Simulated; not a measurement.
Computed results, one entry a study.

**Structural relaxation of CdSe/MgSe superlattice along [110] (108 atoms)**

The cell holds 108 atoms: 36 Cd, 54 Se and 18 Mg. Its edges and angles: a = 17.951 Å, b = 12.693 Å, c = 12.807 Å, α = 90.0°, β = 90.0°, γ = 90.0°. It derives from CdSe and MgSe. zinc-blende lattice with in-plane constant 5.9835 A; 2 periods of CdSe and 1 of MgSe along [110], 3 x 3 in-plane cells; the two parts stretched along z by 1.0267 and 0.9736; Cd and Mg shuffled within 3.5 A of one interface, displaced by a Gaussian of 0.02 A; then relaxed. Regions: CdSe, 72 atoms (29 Cd, 36 Se and 7 Mg); MgSe, 36 atoms (7 Cd, 18 Se and 11 Mg). The structure's axis is c.

| Property | Result |
| --- | --- |
| method | Kohn-Sham DFT, RPBE, PAW (set soft_2), plane waves |
| program | unnamed code |
| settings of one run | cutoff 420 eV, 1×1×1 k-mesh, fixed occupations |
| cost | 3 runs, 6.9 min in all on 8 threads of Arm Neoverse V1, shared host (the runs of this entry) |
| notes | One k-point samples the zone, so gaps and level spacings can miss the band edges. The host structure and its lattice constant were typed by rule, without a check against the phase diagram. |
| energy change in the relaxation | -19.2 meV/atom |
| r.m.s. displacement | 0.082 Å |
| largest displacement | 0.187 Å |
| free energy per atom | -5813.6917 eV/atom |
| density | 4.979 g/cm³ |
| pressure | 5.311 GPa |
| r.m.s. force component | 0.01335 eV/Å |
| spacing of highest filled and lowest empty level | 1.287 eV |
| wall time of the 3 DFT runs | 6.9 min |

Relaxation lowers the energy by 19.2 meV/atom and moves atoms by 0.082 Å r.m.s.; the r.m.s. force component goes from 0.34 to 0.013 eV/Å, the pressure goes from 5.7 to 5.3 GPa, and the gap from 1.35 to 1.29 eV. By the final cutoffs no bond was broken or made. First to last step the energy falls by 2.073 eV; the largest move, 0.19 Å, is that of Se46.

[Hosts, paths, dates, database ids (printed as entryN), source tags and the programs' standing remarks are cut or masked in the printed files.]
